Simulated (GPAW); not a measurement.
## Li/Au(100): dipole along the normal against field, fitted and tested on a withheld row

System: Li/Au(100), 4 Au and 1 Li in the cell. Cell as run: a = 2.885, b = 2.885, c = 21.997 Å, angles 90.0, 90.0, 90.0°, 5 atoms. From the study “Li/Au(100) in an electric field”.

Method: GPAW, PAW setups; slab in vacuum, relaxation; induced dipole against applied field (GPAW 26.7.0). Settings shared by all rows: cutoff 400 eV. The in-plane lattice was kept as typed, which isn't the functional's own and leaves some strain; spin-orbit coupling and temperature are left out.

Computed values, one withheld:

```csv
field (V/Å),dipole along the normal (e·Å)
-0.2,-0.0008
-0.1,0.0547
-0.05,0.0823
0,?
0.05,0.1371
0.1,0.1643
0.2,0.2185
0.3,0.2723
```

Q: What dipole along the normal should the row at field = 0 V/Å hold? Fit a suitable law to the other rows.

**Law.** In a weak field the induced dipole is proportional to the field, so the points should lie on a straight line whose intercept is the permanent dipole. In symbols, p = c0 + c1 F, with dipole along the normal in e·Å.

**Fit.** Least squares on 7 rows: the means are 0.0428571 for F and 0.132629 for the value; the sums about the means are Sxx = 0.182143 and Sxy = 0.0994614. So c1 = Sxy/Sxx = 0.546063 and c0 = 0.132629 − c1 × 0.0428571 = 0.109226.

```csv
field (V/Å),computed,fit,computed − fit
-0.2,-0.0008,0.00001,-0.00081
-0.1,0.0547,0.05462,0.00008
-0.05,0.0823,0.08192,0.00038
0.05,0.1371,0.13653,0.00057
0.1,0.1643,0.16383,0.00047
0.2,0.2185,0.21844,0.00006
0.3,0.2723,0.27304,-0.00074
```

The slope, 0.546 e Å²/V, is the response of the cell; times 14.40 eV Å it is a polarisability volume α of 7.86 Å³. Over the cell's area of 8.323 Å², 4πα/A = 11.9 Å, which in a slab model is d (1 − 1/ε).

**Prediction.** At field = 0 V/Å the law predicts 0.10923 e·Å. The computed value is 0.1095 e·Å, 0.00027 above the prediction (0.3 % of it). The row lies between fitted rows, so this is an interpolation. The miss is smaller than the rms residual of the fit, 0.00052.

Wall times in the study that this comes from, which may hold more runs than are used here (GPAW, whole script, PBE, LiAu4, 5 atoms, k-mesh 11×11, cutoff 400 eV): 8 runs, 92 s to 4.9 min each, on 1 thread of Intel Xeon Platinum 8488C (Sapphire Rapids), shared host.

[Logs are printed without paths, hosts, clocks, repeated set-up lines and the standing remarks that a program may print on its own settings, such as how far it seeks lower states.]

[Hosts, paths, dates, database ids (printed as entryN), source tags and the programs' standing remarks are cut or masked in the printed files.]
